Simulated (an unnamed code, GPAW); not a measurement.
# Photoemission of C(111) with CF3 on 25 % of the top atoms and H on the rest, part 2 of 2

Aim: core-level components, unfolded bands and work function of C(111) with CF3 on 25 % of the top atoms and H on the rest.

The unnamed code and GPAW 26.7.0; DFT, PBE, plane-wave PAW, default files, scalar-relativistic (the session's first sound run).

So far, gap on the k-mesh (eV): step 2 (relaxing the atoms) 2.92.

### 3. Layer-resolved bands, DOS and potential (continued)

Maxima picked by a test of local sharpness, so broad peaks and shoulders can be missing; peaks within 0.45 eV of a curve's cut are left out. Valence peaks, by row, the first 40 of 53 rows:

```tsv
photon energy (eV)	binding energy (eV)	height (% of the maximum within 13 eV)	main shell	its share (%)
21.2	10.13	65.73	C 2p	53.05
21.2	8.13	57.9	C 2p	82.55
21.2	7.38	58	C 2p	77.59
21.2	6.83	83.71	C 2p	47.79
21.2	6.03	87.29	C 2p	77.74
21.2	5.48	100	C 2p	54.5
21.2	5.08	82.67	C 2p	64.64
21.2	4.78	81.77	C 2p	83.55
21.2	4.08	94.96	C 2p	83.06
21.2	2.88	64.78	C 2p	94.1
21.2	2.48	55.55	C 2p	93.6
21.2	1.93	36.88	C 2p	92.63
21.2	1.38	38.9	C 2p	89.3
40.8	26.18	31.75	F 2s	62.18
40.8	13.13	19.11	F 2p	44.92
40.8	11.58	22.17	C 2p	56.24
40.8	10.98	23.48	C 2p	58.03
40.8	10.13	69.73	F 2p	70.61
40.8	9.23	18.18	C 2p	45.54
40.8	9.03	18.3	C 2p	53.26
40.8	8.13	27.98	C 2p	65.17
40.8	6.78	93.84	F 2p	83.46
40.8	6.03	54.91	F 2p	49.85
40.8	5.48	100	F 2p	78.12
40.8	4.08	45.69	C 2p	64.53
40.8	2.88	25.45	C 2p	89.34
40.8	2.48	21.82	C 2p	88.85
1487	26.18	878.4	F 2s	99.8
1487	18.33	43.73	C 2s	97.3
1487	16.93	44.56	C 2s	96.41
1487	15.88	53.94	C 2s	95.35
1487	15.63	57.01	C 2s	95.03
1487	14.63	78.94	C 2s	92.94
1487	13.58	51.7	C 2s	77.58
1487	13.13	71.97	C 2s	54.61
1487	11.58	52.19	C 2s	80.09
1487	10.93	52	C 2s	82.53
1487	10.13	100	F 2s	42.9
1487	6.78	59.26	F 2p	71.25
1487	5.48	54.01	F 2p	77.98
```

From the valence-band maximum. Table of planar mean, electrostatic potential by z:

```tsv
z (Å)	planar mean, electrostatic potential (eV)
0.0	4.60
0.5	4.25
1.0	3.90
1.5	3.72
2.0	3.72
2.5	3.72
3.0	3.72
3.5	3.72
4.0	3.72
4.5	3.72
5.0	3.71
5.5	3.65
6.0	3.44
6.5	2.52
7.0	-1.14
7.5	-1.36
8.0	-14.4
8.5	-19.1
9.0	-7.57
9.5	-1.58
10.0	-13.2
10.5	-19.7
11.0	-9.36
11.5	-1.26
12.0	-11.7
12.5	-20.2
13.0	-10.5
13.5	-0.789
14.0	-1.66
14.5	-4.26
15.0	-5.99
15.5	0.510
16.0	4.79
16.5	5.18
17.0	5.23
17.5	5.24
18.0	5.24
18.5	5.24
19.0	5.24
19.5	5.24
20.0	5.24
20.5	5.24
21.0	5.07
21.5	4.72
```

The intensity has structure finer than the step of the table below, so its rows give means over 1 eV, whole bins alone (the curve runs from -28.5 to 1.39 eV). Peaks (eV: height): F K -10.0: 64.4, -6.8: 94.9, -5.4: 99.4; F K, E along x -10.1: 75.1, -6.8: 87.4, -5.4: 97.5; F K, E along y -10.1: 75.1, -6.8: 87.4, -5.4: 97.5; F K, E along z -10.0: 43.2, -6.8: 110, -5.5: 107; C K -10.9: 41.8, -8.1: 59.7, -6.0: 88.4, -4.1: 99.2.

Shapes are the site's partial DOS without matrix elements, which overweights lines from ligand s bands. Intensity against emission energy less the core level's binding energy, zero at the valence-band maximum; means over each step; 7 of 8 lines; values in % of the unpolarised maximum:

```tsv
emission energy less the core level's binding energy (eV)	F K	F K, E along x	F K, E along y	F K, E along z	C K	C K, E along x	C K, E along y
-28	0.375	0.486	0.486	0.154	0.202	0.0703	0.0703
-27	0.155	0.163	0.163	0.140	0.363	0.523	0.523
-26	0.905	0.935	0.935	0.844	4.73	7.04	7.04
-25	0.0737	0.0761	0.0761	0.0690	0.112	0.147	0.147
-24	0.0509	0.0522	0.0522	0.0484	0.0640	0.0722	0.0722
-23	0.0522	0.0533	0.0533	0.0499	0.0664	0.0704	0.0704
-22	0.0581	0.0593	0.0593	0.0556	0.0833	0.0858	0.0858
-21	0.0678	0.0686	0.0686	0.0662	0.209	0.173	0.173
-20	0.0857	0.0819	0.0819	0.0933	2.05	2.02	2.02
-19	0.117	0.101	0.101	0.149	4.73	4.77	4.77
-18	0.167	0.134	0.134	0.232	7.84	8.26	8.26
-17	0.262	0.202	0.202	0.383	10.2	11.1	11.1
-16	0.493	0.382	0.382	0.713	14.6	15.5	15.5
-15	1.08	1.05	1.05	1.13	14.6	16.3	16.3
-14	3.70	4.14	4.14	2.81	13.3	14.7	14.7
-13	10.3	12.8	12.8	5.38	13.3	14.9	14.9
-12	6.91	8.90	8.90	2.91	24.0	24.4	24.4
-11	11.0	13.2	13.2	6.70	35.3	32.1	32.1
-10	47.4	54.2	54.2	33.8	34.3	34.1	34.1
-9	11.2	8.90	8.90	15.8	24.0	23.1	23.1
-8	13.7	11.9	11.9	17.3	51.8	46.7	46.7
-7	63.2	57.0	57.0	75.7	54.5	52.6	52.6
-6	60.3	55.0	55.0	70.9	74.3	71.9	71.9
-5	62.6	64.9	64.9	58.0	77.6	76.9	76.9
-4	18.4	14.1	14.1	27.0	86.4	78.1	78.1
-3	3.79	2.94	2.94	5.48	69.2	71.2	71.2
-2	2.02	1.32	1.32	3.41	47.2	46.6	46.6
-1	1.07	0.624	0.624	1.96	24.3	25.2	25.2
0	0.312	0.272	0.272	0.392	4.91	6.93	6.93
```

Window up to 8.0 eV. Shell moments, by row:

```tsv
element	shell	occupied states an atom	centre of occupied part (eV)	rms width of occupied part (eV)	centre up to the window's top (eV)	rms width up to the window's top (eV)
C	2s	0.9443	-13.19	4.353	-9.622	8.56
C	2p	3.034	-7.106	4.541	-5.001	6.491
F	2s	1.537	-23.84	5.786	-22.19	8.856
F	2p	5.348	-7.375	2.901	-6.59	4.241
H	1s	0.837	-7.312	4.296	-2.993	7.202
```

Shapes are the site's partial DOS without matrix elements, which overweights lines from ligand s bands. Emission peaks, by row, the first 40 of 49 rows:

```tsv
line	energy (eV)	height (%)
F K	-13.08	12.08
F K	-10.03	64.93
F K	-6.78	96.08
F K	-5.43	100
F K, E along x	-13.03	14.78
F K, E along x	-10.08	75.93
F K, E along x	-6.78	88.74
F K, E along x	-5.38	97.88
F K, E along y	-13.03	14.78
F K, E along y	-10.08	75.93
F K, E along y	-6.78	88.74
F K, E along y	-5.38	97.88
F K, E along z	-13.13	6.716
F K, E along z	-10.03	43.25
F K, E along z	-6.78	110.8
F K, E along z	-5.48	108
F K, E along z	-4.43	42.82
C K	-10.93	42.13
C K	-8.08	59.78
C K	-7.38	58.84
C K	-6.98	58.07
C K	-5.98	88.93
C K	-4.73	87.75
C K	-4.08	100
C K	-2.88	75.64
C K, E along x	-10.03	45.17
C K, E along x	-8.18	54.52
C K, E along x	-7.08	59.3
C K, E along x	-5.88	91.36
C K, E along x	-4.78	94.83
C K, E along x	-4.03	83.08
C K, E along x	-3.53	77.91
C K, E along x	-2.83	80.22
C K, E along y	-10.03	45.17
C K, E along y	-8.18	54.52
C K, E along y	-7.08	59.3
C K, E along y	-5.88	91.36
C K, E along y	-4.78	94.83
C K, E along y	-4.03	83.08
C K, E along y	-3.53	77.91
```

The spectra weight each projected shell by its atomic cross section (Dirac–Hartree–Slater) and angular factor, for unpolarised light with the analyser at 90° from the beam. Broadening, on top of any smearing of the DOS itself: a Gaussian of 0.2 eV and a Lorentzian of 0.05 eV plus 0 times the binding energy (full widths), Fermi edge at 20 K. Each atom is damped by exp[−depth/(λ cos θ)], θ = 30° from the normal, λ from the universal curve. Curves are cut 10 eV under the photon energy, above any shell that the free atom's threshold puts out of reach, or at the lower edge of the window: 11.2 eV at 21.2 eV, 28.5 eV at 40.8 eV, 28.5 eV at 1486.7 eV and 28.5 eV at 5950 eV. Dipole terms alone, which is rough above 3 keV; no background, satellites or final-state effects.

How the area divides among the shells (%):

```tsv
shell	21.2 eV	40.8 eV	1486.7 eV	5950 eV
C 2s	2.2	9.8	41.8	42.7
C 2p	76.1	43.7	3.0	0.7
F 2s	0.0	2.1	44.2	53.4
F 2p	16.9	42.7	10.8	3.1
H 1s	4.8	1.7	0.1	0.1
```

Regions along c: top from 12.4 to 19.0 Å, middle from 9.2 to 12.4 Å, bottom from 3.0 to 9.2 Å. The top region's edge passes close to a layer, so the weights are only a guide.

States with weight above 0.08 nearest the zero at K of the zone, within the window kept, -6.5 to 7.5 eV (levels that the program groups as degenerate share a row):

```tsv
E (eV)	weight, total	weight, top	weight, middle	weight, bottom
-5.71	0.45	0.26	0.09	0.11
-5.55	0.30	0.27	0.02	0.01
-5.07	0.72	0.16	0.06	0.50
-4.93	0.59	0.14	0.40	0.05
-4.91	0.20	0.02	0.10	0.08
-4.87	0.78	0.05	0.42	0.31
-4.82	0.39	0.09	0.27	0.03
-4.53	0.60	0.22	0.16	0.21
-3.96	0.19	0.11	0.06	0.02
5.63	0.26	0.22	0.04	0.01
```

States with weight above 0.08 nearest the zero at Γ of the zone, within the window kept, -6.5 to 7.5 eV (levels that the program groups as degenerate share a row):

```tsv
E (eV)	weight, total	weight, top	weight, middle	weight, bottom
-5.18	0.16	0.10	0.03	0.03
-4.43	0.90	0.32	0.27	0.31
-1.98	1.99	0.26	1.40	0.33
-1.25	0.96	0.24	0.43	0.28
-1.06	1.99	0.54	0.55	0.91
0.00	1.99	0.28	0.99	0.72
2.93	1.00	0.01	0.05	0.86
4.38	0.95	0.37	0.04	0.12
4.76	0.94	0.42	0.04	0.16
5.45	0.23	0.15	0.07	0.01
```

States with weight above 0.08 nearest the zero at M of the zone, within the window kept, -6.5 to 7.5 eV (levels that the program groups as degenerate share a row):

```tsv
E (eV)	weight, total	weight, top	weight, middle	weight, bottom
-5.36	0.67	0.09	0.45	0.12
-5.18	0.28	0.10	0.06	0.12
-4.96	0.33	0.32	0.01	0.01
-4.78	0.66	0.25	0.14	0.28
-4.26	0.33	0.09	0.09	0.15
-4.19	0.67	0.18	0.17	0.31
-3.25	0.33	0.05	0.16	0.12
-3.01	0.66	0.15	0.33	0.18
-2.93	0.33	0.04	0.17	0.12
-2.90	0.67	0.11	0.35	0.20
```

The largest force component on a free atom is 0.025 eV/Å, so the atoms are at rest for these settings too.

### 4. GPAW: core holes

This step: DFT, PBE, PAW datasets of GPAW, plane waves, scalar-relativistic (GPAW 26.7.0).

Core holes in GPAW use datasets generated with one core electron removed, a separate route to the same levels.

Contents of run.py:

```python
import json
import numpy as np
from ase import Atoms
from ase.parallel import paropen
from gpaw import GPAW, PW, FermiDirac, Mixer, MixerDif, setup_paths

setup_paths.insert(0, '.')
atoms = Atoms(['F', 'F', 'F', 'C', 'H', 'H', 'H', 'C', 'C', 'C', 'C', 'C', 'C', 'C', 'C', 'C', 'C', 'C', 'C', 'C', 'C', 'C', 'C', 'C', 'C', 'C', 'C', 'C', 'C', 'C', 'C', 'H', 'H', 'H', 'H'],
              cell=[[5.0445, 0.0, 0.0], [2.52225, 4.368665, 0.0], [0.0, 0.0, 21.667909]],
              scaled_positions=[[0.139827, 0.142984, 0.693097], [0.71719, 0.139827, 0.693097], [0.142984, 0.71719, 0.693097], [-0.0, -0.0, 0.666764], [0.50252, -0.005555, 0.636501], [-0.005555, 0.503036, 0.636501], [0.503036, 0.50252, 0.636501], [-0.0, -0.0, 0.59117], [0.500377, -0.000953, 0.586452], [-0.000953, 0.500576, 0.586452], [0.500576, 0.500377, 0.586452], [0.833471, 0.333145, 0.565016], [0.333333, 0.333333, 0.564178], [0.833384, 0.833471, 0.565016], [0.333145, 0.833384, 0.565016], [0.834705, 0.330666, 0.493281], [0.333333, 0.333333, 0.492876], [0.834629, 0.834705, 0.493281], [0.330666, 0.834629, 0.493281], [0.166623, 0.166551, 0.469253], [0.666826, 0.166623, 0.469253], [0.166551, 0.666826, 0.469253], [0.666667, 0.666667, 0.469999], [0.166667, 0.166667, 0.398047], [0.666667, 0.166667, 0.398047], [0.166667, 0.666667, 0.398047], [0.666667, 0.666667, 0.398047], [-0.0, 0.0, 0.374286], [0.5, 0.0, 0.374286], [-0.0, 0.5, 0.374286], [0.5, 0.5, 0.374286], [-0.0, 0.0, 0.323058], [0.5, 0.0, 0.323058], [-0.0, 0.5, 0.323058], [0.5, 0.5, 0.323058]],
              pbc=(True, True, False))
params = dict(mode=PW(500),
              xc='PBE',
              kpts={'size': (6, 6, 1), 'gamma': True},
              occupations=FermiDirac(0.02),
              nbands=-25,
              maxiter=200,
              txt='gs.txt',
              mixer=Mixer(0.05, 8, 80),
              poissonsolver={'dipolelayer': 'xy'})
atoms.calc = calc = GPAW(**params)
atoms.get_potential_energy()
ef = calc.get_fermi_level()
nk, ns = len(calc.get_ibz_k_points()), calc.get_number_of_spins()
out = dict(free=atoms.get_potential_energy(force_consistent=True), ef=ef, nel=calc.get_number_of_electrons(), cell=atoms.cell[:], frac=atoms.get_scaled_positions(wrap=False),
           eig=[[calc.get_eigenvalues(k, s) for k in range(nk)] for s in range(ns)], forces=atoms.get_forces(apply_constraint=False))
out['v'] = calc.get_electrostatic_potential().mean(axis=(0, 1))
out['site_potential'] = calc.get_atomic_electrostatic_potentials()
e0 = out['free'] + calc.get_reference_energy()
out['levels'] = {}
for i in [3, 7, 19]:
    hole = atoms.copy()
    hole.calc = GPAW(**{**params, 'charge': -1, 'txt': f'hole{i}.txt', 'setups': {**params.get('setups', {}), i: 'hole' + params.get('setups', {}).get(atoms[i].symbol, '')}})
    out['levels'][i] = hole.get_potential_energy(force_consistent=True) + hole.calc.get_reference_energy() - e0
    with paropen('out.json', 'w') as f:
        json.dump(out, f, default=lambda a: a.tolist())
```

Command:

```bash
gpaw-setup -f PBE F > setup.log
gpaw-setup -f PBE C > setup.log
gpaw-setup -f PBE H > setup.log
gpaw-setup -f PBE --core-hole=1s,1.0 --name=hole C > setup.log
OMP_NUM_THREADS=1 mpirun -n 8 gpaw python run.py > run.log
```

Numbers from this step:

* free energy: -263.7711 eV
* Fermi energy: 2.611 eV
* gap on the k-mesh: 2.922 eV
* ionisation potential, upper face: 5.233 eV
* upper vacuum level less the lowest empty level (Kohn–Sham affinity): 2.311 eV
* ionisation potential, lower face: 3.719 eV

From the valence-band maximum. Table of planar mean, electrostatic potential by z:

z (Å), planar mean, electrostatic potential (eV) and a bar from the least value:
```
      0.0        4.5 #############################
      0.5        3.7 ############################
      1.0        3.7 ############################
      1.5        3.7 ############################
      2.0        3.7 ############################
      2.5        3.7 ############################
      3.0        3.7 ############################
      3.5        3.7 ############################
      4.0        3.7 ############################
      4.5        3.7 ############################
      5.0        3.7 ############################
      5.5        3.7 ############################
      6.0        3.4 ############################
      6.5        2.5 ###########################
      7.0       -0.7 #######################
      7.5       -1.2 #######################
      8.0      -17.0 #####
      8.5      -21.1 #
      9.0       -7.0 ################
      9.5       -1.4 #######################
     10.0      -14.9 ########
     10.5      -21.2 #
     11.0       -9.3 ##############
     11.5       -1.1 #######################
     12.0      -12.4 ##########
     12.5      -21.7 
     13.0      -10.9 ############
     13.5       -0.4 ########################
     14.0       -1.1 #######################
     14.5       -4.2 ####################
     15.0      -10.9 ############
     15.5        1.6 ##########################
     16.0        4.8 #############################
     16.5        5.2 ##############################
     17.0        5.2 ##############################
     17.5        5.2 ##############################
     18.0        5.2 ##############################
     18.5        5.2 ##############################
     19.0        5.2 ##############################
     19.5        5.2 ##############################
     20.0        5.2 ##############################
     20.5        5.2 ##############################
     21.0        5.2 ##############################
     21.5        4.8 ##############################
```

Each level is the free energy with the hole less that without it. The electron stays in the lowest empty state, so these are excitation energies, not binding energies. The hole's nearest image is 5.0 Å away, and the holes carry no spin, so absolute levels are rough.

```tsv
atom	region	shell	level (eV)	shift (eV)	j lines (eV)	doubts
C4	adsorbate	1s	299.27	+4.93	-	-
C8	layer 1	1s	294.92	+0.58	-	-
C20	middle	1s	294.34	+0.00	-	-
```

Shifts count from the last listed atom of each element. With the electron kept in the cell, its attraction to the hole differs by site and enters these shifts.

The intensity has structure finer than the step of the table below, so its rows give means over 0.2 eV, whole bins alone (the curve runs from 293 to 301 eV). Peaks (eV: height): 294.37: 100.0, 294.90: 100, 299.28: 97.5.

The C 1s lines of the listed atoms alone (other atoms of the cell aren't counted), as Gaussians 0.5 eV wide, no depth weighting. The intensity by C 1s level; means over each step:

```tsv
C 1s level (eV)	intensity (%)
293.4	0.00983
293.6	0.322
293.8	4.56
294.0	28.2
294.2	76.5
294.4	96.3
294.6	79.5
294.8	91.1
295.0	89.5
295.2	42.9
295.4	9.14
295.6	0.850
295.8	0.0342
296.0	5.9e-4
296.2	0
296.4	0
296.6	0
296.8	0
297.0	0
297.2	0
297.4	0
297.6	0
297.8	0
298.0	0
298.2	6.6e-4
298.4	0.0373
298.6	0.905
298.8	9.52
299.0	43.8
299.2	88.7
299.4	79.3
299.6	31.4
299.8	5.44
300.0	0.412
300.2	0.0135
300.4	1.9e-4
```

### 5. The programs side by side

Same cell, functional and SCF mesh; potentials, basis and cutoffs are each program's own. Levels count from each run's own zero.

```tsv
quantity	unnamed code	GPAW
ionisation potential, upper face (eV)	5.24	5.23
level at K (eV)	-5.07	-
level at K (eV)	-4.93	-
level at K (eV)	-4.87	-
level at K (eV)	-4.53	-
level at Γ (eV)	-1.98	-
level at Γ (eV)	-1.25	-
level at Γ (eV)	-1.06	-
level at Γ (eV)	0.00	-
level at M (eV)	-4.78	-
level at M (eV)	-4.19	-
level at M (eV)	-3.01	-
level at M (eV)	-2.90	-
```

### 6. What came out

| Quantity | Value |
| --- | --- |
| ionisation potential | 5.24 eV (upper face; lower face 3.72 eV) |
| electron affinity (Kohn–Sham) | 2.32 eV (slab's lowest empty level against the upper vacuum) |
| C core shifts among the listed atoms, from the last listed one | +0.00 to +4.93 eV |

In words: The valence top of C(111) with CF3 on 25 % of the top atoms and H on the rest lies 5.24 eV (upper face; lower face 3.72 eV) below the vacuum and the lowest empty level 2.32 eV below the vacuum of the upper face. That empty level sits on the lower face (86 % of its weight), so it is a surface level and no edge of the bulk's conduction band; it lies 0.80 eV below the vacuum of that face. Only the strongest levels a point were stored, too few to count surface states. The upper face's value lies 1.52 eV above that of the hydrogen-covered lower face; the difference is the dipole step of the groups. Core shifts: C +0.00 to +4.93 eV. Among the sites run, the most bound C 1s level is that of C4 (adsorbate), bonded to 3 F and 1 C; the least bound, 4.93 eV shallower, that of C20 (middle), bonded to 4 C. That is the order that electronegative neighbours give as a rule, though screening of the hole enters too. These are excitation energies with the electron kept in the cell, so its attraction to the hole, which differs by site, enters the order. At 21.2 eV the valence spectrum has its highest listed peaks within 10.8 eV at 4.1 eV (C 2p), 5.1 eV (C 2p), 5.5 eV (C 2p), 6.0 eV (C 2p) and 6.8 eV (mixed, C 2p leading). At 1486.7 eV the valence spectrum has its highest listed peaks within 28.1 eV at 6.8 eV (F 2p), 10.1 eV (mixed, F 2s leading), 13.1 eV (C 2s), 14.6 eV (C 2s) and 26.2 eV (F 2s). The shell named is the one with most of the intensity, cross sections included, not always the one with most states there. In the main run, from 1486.7 eV towards hard X-rays the F 2s share grows by 9 points, as its cross section falls more slowly with photon energy than those of the shells it gains on. The plane-wave programs agree on the ionisation potential, upper face to 0.01 eV. The slab's own atoms span 4.7 Å, so bulk bands appear as a few quantum-well levels, and states of the two faces can mix. The affinity uses the Kohn–Sham gap, which is too small, so the true affinity is lower and the true ionisation potential usually higher.

[Logs are printed without paths, hosts, clocks, repeated set-up lines and the standing remarks that a program may print on its own settings, such as how far it seeks lower states.]

[Hosts, paths, dates, database ids (printed as entryN), source tags and the programs' standing remarks are cut or masked in the printed files.]

[Maps of the electrostatic potential energy from the unnamed code leave out the sawtooth potential of an applied field or a dipole correction, so their vacuum need not be flat; work functions include it.]
